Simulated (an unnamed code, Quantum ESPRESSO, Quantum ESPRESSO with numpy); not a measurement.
**KMgBr3 (invented, perovskite type): band edges in two programs**

How far can the band-edge numbers of KMgBr3 (invented, perovskite type) be trusted? Compute them twice, with different programs.

Method: DFT PBE, scalar-relativistic, plane waves, GBRV ultrasoft pseudopotentials, in the first sound run; inputs show where later runs differ, in Quantum ESPRESSO 7.5 and the unnamed code.

Most raw output is cut from this account.

**1. Set-up**

It takes space group Pm-3m (No. 221, cubic). Conventional cell: a = 5.354 Å, b = 5.354 Å, c = 5.354 Å, α = 90.00°, β = 90.00°, γ = 90.00°. Nearest to K lie 12 Br at 3.79 Å. Nearest to Mg lie 6 Br at 2.68 Å. Br has 2 Mg at 2.68 Å and 4 K at 3.79 Å nearest. Farther neighbours and most contacts between anions are not listed.

**2. Ground state, Quantum ESPRESSO**

The self-consistent density of the unstrained cell, on which its band runs build.

scf.in

```
&CONTROL
  calculation = 'scf'
  prefix      = 'x'
  outdir      = './tmp'
  pseudo_dir  = './pseudo'
  tprnfor     = .true.
  tstress     = .true.
/
&SYSTEM
  ibrav       = 0
  nat         = 5
  ntyp        = 3
  ecutwfc     = 45.0
  ecutrho     = 270.0
  occupations = 'fixed'
  nbnd        = 22
/
&ELECTRONS
  conv_thr         = 1.0d-12
  mixing_beta      = 0.7
  electron_maxstep = 100
/
ATOMIC_SPECIES
 K      39.0983  K.upf
 Mg     24.3050  Mg.upf
 Br     79.9040  Br.upf
CELL_PARAMETERS angstrom
     5.354254915    0.000000000    0.000000000
     0.000000000    5.354254915    0.000000000
     0.000000000    0.000000000    5.354254915
ATOMIC_POSITIONS crystal
 K      0.000000000   0.000000000   0.000000000
 Mg     0.500000000   0.500000000   0.500000000
 Br     0.500000000   0.500000000   0.000000000
 Br     0.500000000   0.000000000   0.500000000
 Br     0.000000000   0.500000000   0.500000000
K_POINTS automatic
 4 4 4 0 0 0
```

Run with:

```
$ OMP_NUM_THREADS=1 mpirun -n 4 pw.x -nk 4 -in scf.in > scf.out
```

A gap read on the k-mesh alone can miss the band edges.

Numbers from this step:

```yaml
free_energy: -4400.4481 eV
energy_per_atom: -880.0896 eV
volume_per_atom: 30.70 Å³
pressure: -0.002 GPa
gap_on_the_ground_state_mesh: 2.665 eV
```

At this level the gap is 2.66 eV on the k-mesh of the self-consistent run, which can miss the band edges.

**3. Bands over the whole zone, Quantum ESPRESSO**

Transport needs the bands over the whole zone. They are solved at fixed density on 10×10×10 points, with empty bands.

nscf.in, as its differences from scf.in of step 2:

```diff
@@ -1,3 +1,4 @@
 &CONTROL
-  calculation = 'scf'
+  verbosity = 'high'
+  calculation = 'nscf'
   prefix      = 'x'
@@ -5,6 +6,5 @@
   pseudo_dir  = './pseudo'
-  tprnfor     = .true.
-  tstress     = .true.
 /
 &SYSTEM
+  nbnd = 31
   ibrav       = 0
@@ -15,5 +15,6 @@
   occupations = 'fixed'
-  nbnd        = 22
 /
 &ELECTRONS
+  diago_full_acc = .true.
+  diago_thr_init = 1.0d-9
   conv_thr         = 1.0d-12
@@ -37,2 +38,2 @@
 K_POINTS automatic
- 4 4 4 0 0 0
+ 10 10 10 0 0 0
```

Run with:

```
$ OMP_NUM_THREADS=1 mpirun -n 4 pw.x -nk 4 -in nscf.in > nscf.out
```

This step gave:

```yaml
gap_on_the_band_mesh: 2.665 eV
```

**4. Effective masses, Quantum ESPRESSO**

Central differences along 13 directions give the curvature at each extremum. Two step lengths are used, which the caption names.

bands.in, as its differences from nscf.in of step 3:

```diff
@@ -2,3 +2,3 @@
   verbosity = 'high'
-  calculation = 'nscf'
+  calculation = 'bands'
   prefix      = 'x'
@@ -37,3 +37,12 @@
  Br     0.000000000   0.500000000   0.500000000
-K_POINTS automatic
- 10 10 10 0 0 0
+K_POINTS crystal
+ 159
+   0.000000000  0.000000000  0.000000000 1
+   0.006817249  0.000000000  0.000000000 1
+   0.000000000  0.006817249  0.000000000 1
+   0.000000000  0.000000000  0.006817249 1
+   0.004820523  0.004820523  0.000000000 1
+   0.004820523 -0.004820523  0.000000000 1
+   0.004820523  0.000000000  0.004820523 1
+   0.004820523  0.000000000 -0.004820523 1
+      [... 151 more points cut here ...]
```

Run with:

```
$ OMP_NUM_THREADS=1 mpirun -n 4 pw.x -nk 4 -in bands.in > bands.out
```

Numbers from this step:

| Item | Value |
| --- | --- |
| gap | 2.665 eV |
| least direct gap at the extrema | 3.137 eV |

Principal masses from central differences at 0.008 and 0.03 1/Å; none where several bands meet, where no mass tensor could be fitted or where the gap at the point is too small for a parabola; 0.04 and 0.08 1/Å away from Γ, extrapolated to zero step, since the plane-wave count jumps with k. Band extrema:

```
      band  point    k1    k2    k3  valleys in the zone  degeneracy  E - E_VBM (eV)  direct gap there (eV)  m1 (m_e)  m2 (m_e)  m3 (m_e)  DOS mass of one valley (m_e)  conductivity mass (m_e)  non-parabolicity (1/eV)
conduction      Γ     0     0     0                    1           1           2.665                  3.137      0.27      0.27      0.27                          0.27                     0.27                        -
   valence      R  -0.5  -0.5  -0.5                    1           3               0                  5.343         -         -         -                             -                        -                        -
   valence      Γ     0     0     0                    1           3         -0.4725                  3.137         -         -         -                             -                        -                        -
```

Cartesian directions of the cell. Directional masses, by row:

```
      band  point  branch from the edge  offset from the edge (eV)  m along 100 (m_e)  m along 010 (m_e)  m along 001 (m_e)  m along 110 (m_e)  m along 101 (m_e)  m along 011 (m_e)  m along 111 (m_e)
conduction      Γ                     1                          0               0.27               0.27               0.27               0.27               0.27               0.27               0.27
   valence      R                     1                          0                 27                 27                 27               2.32               2.32               2.32               1.78
   valence      R                     2                          0              0.718              0.718              0.718                  1                  1                  1              0.886
   valence      R                     3                          0              0.718              0.718              0.718              0.719              0.719              0.719              0.886
   valence      Γ                     1                          0                1.9                1.9                1.9               8.04               8.04               8.04               3.92
   valence      Γ                     2                          0                1.9                1.9                1.9               1.89               1.89               1.89               3.92
   valence      Γ                     3                          0               0.37               0.37               0.37              0.322              0.322              0.322              0.308
```

The refined gap is 2.665 eV, within a few meV of the value on the ground-state mesh. The valence top is threefold here, which spin–orbit coupling would split.

**5. Transport from the interpolated bands, Quantum ESPRESSO**

The bands are interpolated by star functions and summed on a fine mesh. With rigid bands and one relaxation time τ, the Seebeck coefficient is free of τ and the conductivities scale with it.

This step: DFT PBE, scalar-relativistic, plane waves, GBRV ultrasoft pseudopotentials (Quantum ESPRESSO with numpy post-processing).

Numbers from this step:

```
hole density-of-states mass at 300 K     : 6.07 m_e, all valleys
electron density-of-states mass at 300 K : 0.268 m_e, all valleys; rough where light
gap used                                 : 2.665 eV
```

Mean of the diagonal. Table of Seebeck coefficient by n-type doping:

```
n-type doping (cm^-3)  300 K (μV/K)  600 K (μV/K)  900 K (μV/K)
               1.0e17          -520          -615          -671
               1.0e18          -324          -417          -473
               3.0e18          -234          -324          -379
               1.0e19          -146          -227          -279
               3.0e19         -82.9          -146          -193
               1.0e20         -40.7         -79.2          -113
               3.0e20         -20.8         -41.5         -61.6
               1.0e21           -11         -21.2             -
```

Mean of the diagonal. Table of Seebeck coefficient by p-type doping:

```
p-type doping (cm^-3)  300 K (μV/K)  600 K (μV/K)  900 K (μV/K)
               1.0e17           904           969          1007
               1.0e18           705           770           809
               3.0e18           611           676           714
               1.0e19           507           572           610
               3.0e19           413           477           516
               1.0e20           309           374           412
               3.0e20           216           280           318
               1.0e21           119           178           215
```

Settings: bands on 10×10×10 points, 416 star functions (5 a point), sums on 70×70×70; no shift of the gap.

**6. Deformation potentials, Quantum ESPRESSO**

Levels of different cells share no zero. Differences between bands need none; single edges are taken against the potential at the nuclei and a deep semicore band.

This step gave:

| Item | Value |
| --- | --- |
| bulk modulus | 25.6 GPa |
| conduction volume potential | -1.218 eV, from the deepest semicore band |
| valence volume potential | 2.505 eV, from the deepest semicore band |
| C11 | 45.9 GPa |
| C12 | 15.4 GPa |
| C44 | 13.4 GPa |
| effective acoustic potentials | 1.22 eV, electrons, as the scattering model takes them: the volume part, with a shear part where a uniaxial potential or b and d were obtained; below cubic symmetry the r.m.s. over the strain directions that were run, each counted once |
| volume deformation potential of the gap | -3.723 eV, dE_gap/dlnV |
| pressure coefficient of the gap | 145.3 meV/GPa |

Central differences at +-0.01; hydro per unit volume strain; trig: xy = yz = xz; mean over a degenerate set; potential at the nuclei: smooth potential under a Gaussian of 0.2 Å, mean over atoms; neither reference gives absolute potentials. Deformation, by row:

```
strain        band  point  kx (Å⁻¹)  ky (Å⁻¹)  kz (Å⁻¹)  dE/d(strain), from the electrostatic potential at the nuclei (eV)  the same from the deepest semicore band (eV)  lowest branch less the mean (eV)  highest branch less the mean (eV)
 hydro  conduction      Γ         0         0         0                                                             -3.657                                        -1.218                                 -                                  -
 hydro     valence      R    -0.587    -0.587    -0.587                                                              0.066                                         2.505                                 0                                  0
    zz  conduction      Γ         0         0         0                                                             -3.661                                        -1.221                                 -                                  -
    zz     valence      R    -0.587    -0.587    -0.587                                                              0.068                                         2.509                             -0.74                              1.479
  trig  conduction      Γ         0         0         0                                                              0.005                                         0.006                                 -                                  -
  trig     valence      R    -0.587    -0.587    -0.587                                                             -0.003                                        -0.002                            -1.143                              0.572
```

One per cent more volume, by uniform scaling, moves the gap of 2.66 eV by -37 meV.

**7. Zone-centre phonons and dielectric response, Quantum ESPRESSO**

Polar scattering is set by the two dielectric constants and the longitudinal optical modes, which linear response at the zone centre gives.

This step: DFT PBE, scalar-relativistic, plane waves, GBRV ultrasoft pseudopotentials (Quantum ESPRESSO 7.5).

ph.in

```
phonons
&INPUTPH
  prefix = 'x'
  outdir = './tmp'
  fildyn = 'g.dyn'
  tr2_ph = 1.0d-16
  epsil  = .true.
/
0.000000000 0.000000000 0.000000000
```

scf.in is that of step 2.

Run with:

```
$ OMP_NUM_THREADS=1 mpirun -n 4 ph.x -nk 4 -in ph.in > ph.out
```

ε∞:

```
3.18 0.00 0.00
0.00 3.18 0.00
0.00 0.00 3.18
```

Born charge (rows field, columns displacement), before the sum rule (e), principal values of the symmetric part by kind of site:

```
atom  atoms with these values    low  middle   high   mean
  K1                        1   1.31    1.31   1.31   1.31
 Mg2                        1   2.46    2.46   2.46   2.46
 Br3                        3  -2.12   -0.83  -0.83  -1.26
```

In full for K1:

```
1.31 0.00 0.00
0.00 1.31 0.00
0.00 0.00 1.31
```

Normalised displacements of the dynamical-matrix file; no sum rule. Modes at Γ, with each element's share of the kinetic energy (negative means imaginary):

```
mode  frequency (cm⁻¹)          symmetry  K %  Mg %  Br %
   1              -6.6  T_1u G_15 G_4- I   11     8    81
   2              -6.6  T_1u G_15 G_4- I   11     8    81
   3              -6.6  T_1u G_15 G_4- I   11     8    81
   4              30.0  T_1u G_15 G_4- I   87     0    13
   5              30.0  T_1u G_15 G_4- I   87     0    13
   6              30.0  T_1u G_15 G_4- I   87     0    13
   7              43.7    T_2u G_25 G_5-    0     0   100
   8              43.7    T_2u G_25 G_5-    0     0   100
   9              43.7    T_2u G_25 G_5-    0     0   100
  10              83.3  T_1u G_15 G_4- I    2    34    64
  11              83.3  T_1u G_15 G_4- I    2    34    64
  12              83.3  T_1u G_15 G_4- I    2    34    64
  13             187.5  T_1u G_15 G_4- I    0    57    43
  14             187.5  T_1u G_15 G_4- I    0    57    43
  15             187.5  T_1u G_15 G_4- I    0    57    43
```

Displacements in mode 6 (30.0 cm⁻¹), the largest set to 1:
```
K1   0.85  1.00  0.00
Mg2  0.00 -0.01  0.00
Br3 -0.15 -0.18  0.00
Br4 -0.15 -0.08  0.00
Br5 -0.07 -0.18  0.00
```

Displacements in mode 11 (83.3 cm⁻¹), the largest set to 1:
```
K1   0.05  0.01 -0.18
Mg2 -0.28 -0.04  1.00
Br3  0.11  0.01  0.53
Br4  0.11 -0.02 -0.38
Br5 -0.15  0.01 -0.38
```

The ε∞ is isotropic, 3.18. Mean Born charge (rows field, columns displacement), before the sum rule: K1 1.31, Mg2 2.46, Br3 -1.26 e.

**8. Modes, infrared intensities and the static constant, Quantum ESPRESSO**

The dynamical matrix is diagonalised with the sum rule, and the modes' dipoles give the ionic part of the static constant.

dynmat.in

```
&INPUT
  fildyn = 'g.dyn'
  asr    = 'simple'
  fileig = 'dynmat.eig'
  lperm  = .true.
/
```

Run with:

```
$ dynmat.x -in dynmat.in > dynmat.out
```

Unit eigenvectors of the mass-weighted matrix after the sum rule; no LO-TO term. Modes at Γ, with each element's share of the kinetic energy:

```
mode  frequency (cm⁻¹)          symmetry  K %  Mg %  Br %
   1               0.0  T_1u G_15 G_4- I   13     8    79
   2               0.0  T_1u G_15 G_4- I   13     8    79
   3               0.0  T_1u G_15 G_4- I   13     8    79
   4              29.1  T_1u G_15 G_4- I   85     0    15
   5              29.1  T_1u G_15 G_4- I   85     0    15
   6              29.1  T_1u G_15 G_4- I   85     0    15
   7              44.1    T_2u G_25 G_5-    0     0   100
   8              44.1    T_2u G_25 G_5-    0     0   100
   9              44.1    T_2u G_25 G_5-    0     0   100
  10              84.2  T_1u G_15 G_4- I    2    34    64
  11              84.2  T_1u G_15 G_4- I    2    34    64
  12              84.2  T_1u G_15 G_4- I    2    34    64
  13             188.1  T_1u G_15 G_4- I    0    58    42
  14             188.1  T_1u G_15 G_4- I    0    58    42
  15             188.1  T_1u G_15 G_4- I    0    58    42
```

Each mode apart, no LO-TO term. Lines of the infrared spectrum (strongest = 100):

```
position (cm⁻¹)  lines merged             label  IR intensity, relative
             29             3  T_1u G_15 G_4- I                      27
             44             3    T_2u G_25 G_5-                     0.0
             84             3  T_1u G_15 G_4- I                      16
            188             3  T_1u G_15 G_4- I                     100
```

ε₀ (ions relaxed, fixed cell):

```
33.52  0.00  0.00
 0.00 33.52  0.00
 0.00  0.00 33.52
```

The highest mode in this list at Γ, 188.1 cm⁻¹, has its largest share on Mg (58 % of the kinetic energy). The infrared spectrum is led by the line at 188 cm⁻¹ (T_1u G_15 G_4- I), followed by 29 (T_1u G_15 G_4- I) and 84 (T_1u G_15 G_4- I).

**9. Bands over the whole zone, the unnamed code**

This step: DFT PBE, scalar-relativistic, plane waves, PAW; PAW set soft_1 (unnamed code).

input.yaml

```yaml
crystal:
  lattice:
    - [5.354254915, 0.0, 0.0]
    - [0.0, 5.354254915, 0.0]
    - [0.0, 0.0, 5.354254915]
  atoms:
    - { symbol: K, position: [0.0, 0.0, 0.0] }
    - { symbol: Mg, position: [0.5, 0.5, 0.5] }
    - { symbol: Br, position: [0.5, 0.5, 0.0] }
    - { symbol: Br, position: [0.5, 0.0, 0.5] }
    - { symbol: Br, position: [0.0, 0.5, 0.5] }
kpoints:
  mp_grid: { grid: [4, 4, 4] }
  band_path:
    path:
      - [[0.0, 0.0, 0.0], [0.0, 0.5, 0.0], [0.5, 0.5, 0.0], [0.0, 0.0, 0.0], [0.5, 0.5, 0.5], [0.0, 0.5, 0.0]]
      - [[0.5, 0.5, 0.5], [0.5, 0.5, 0.0]]
    npoints: 8
hamiltonian:
  xc: pbe
  pseudopotentials: { kind: paw, paw: { folder: soft_1 } }
scf:
  occupations: { method: gaussian, width: 0.01 }
  n_extra_bands: 11
output:
  eigenvalues: true
  boltztrap: { nscf_kmesh: [10, 10, 10] }
checkpoint:
  read: start.run
  write: ck
  compress: false
  write_wavefunctions: false
  write_every: 100000
```

Run with:

```
$ dft run input.yaml --threads 4 --pin off --max-ram 9216MiB --backend cpu --events-out ev --progress --plain --runs-dir out
```

Elapsed: 5.5 s, on 4 threads; peak memory 0.52 GiB.

This step gave:

```yaml
free_energy: -11818.9557 eV
energy_per_atom: -2363.7911 eV
volume_per_atom: 30.70 Å³/atom
gap_on_the_ground_state_mesh: 2.673 eV
direct_gap_on_the_ground_state_mesh: 3.144 eV
```

Electronic bands along the path, in eV, zero at the Fermi level of the run; v1 is the highest filled band, c1 the lowest empty one:

```
    point     v4     v3     v2     v1    c1    c2    c3    c4
        Γ  -2.10  -1.81  -1.81  -1.81  1.34  2.97  4.84  4.84
  halfway  -2.27  -2.22  -1.91  -1.91  2.29  3.65  5.15  5.47
        X  -2.51  -2.33  -1.95  -1.95  3.54  4.95  4.98  6.20
  halfway  -2.52  -2.22  -2.12  -1.70  4.05  5.31  5.53  5.85
        M  -2.54  -2.54  -2.42  -1.35  5.43  5.44  5.44  5.63
  halfway  -2.33  -2.12  -2.10  -1.74  2.93  4.21  5.62  5.64
        Γ  -2.10  -1.81  -1.81  -1.81  1.34  2.97  4.84  4.84
  halfway  -2.83  -1.75  -1.75  -1.75  3.28  4.49  5.71  5.71
        R  -2.41  -1.34  -1.34  -1.34  4.00  4.32  4.32  4.32
  halfway  -2.59  -1.85  -1.75  -1.62  4.17  4.91  5.26  5.65
        X  -2.51  -2.33  -1.95  -1.95  3.54  4.95  4.98  6.20
jump to R  -2.41  -1.34  -1.34  -1.34  4.00  4.32  4.32  4.32
  halfway  -2.41  -1.74  -1.74  -1.35  4.57  4.81  4.81  4.96
        M  -2.54  -2.54  -2.42  -1.35  5.43  5.44  5.44  5.63
```

On this path the gap is indirect, 2.67 eV, with the valence top at R and the conduction bottom at Γ. The least direct gap is 3.14 eV.

(Continued in part 2 of 2.)

[Launcher and loader lines and one remark on files are left out of these logs.]

[Logs are printed without paths, hosts, clocks, repeated set-up lines and the standing remarks that a program may print on its own settings, such as how far it seeks lower states.]

[Hosts, paths, dates, database ids (printed as entryN), source tags and the programs' standing remarks are cut or masked in the printed files.]
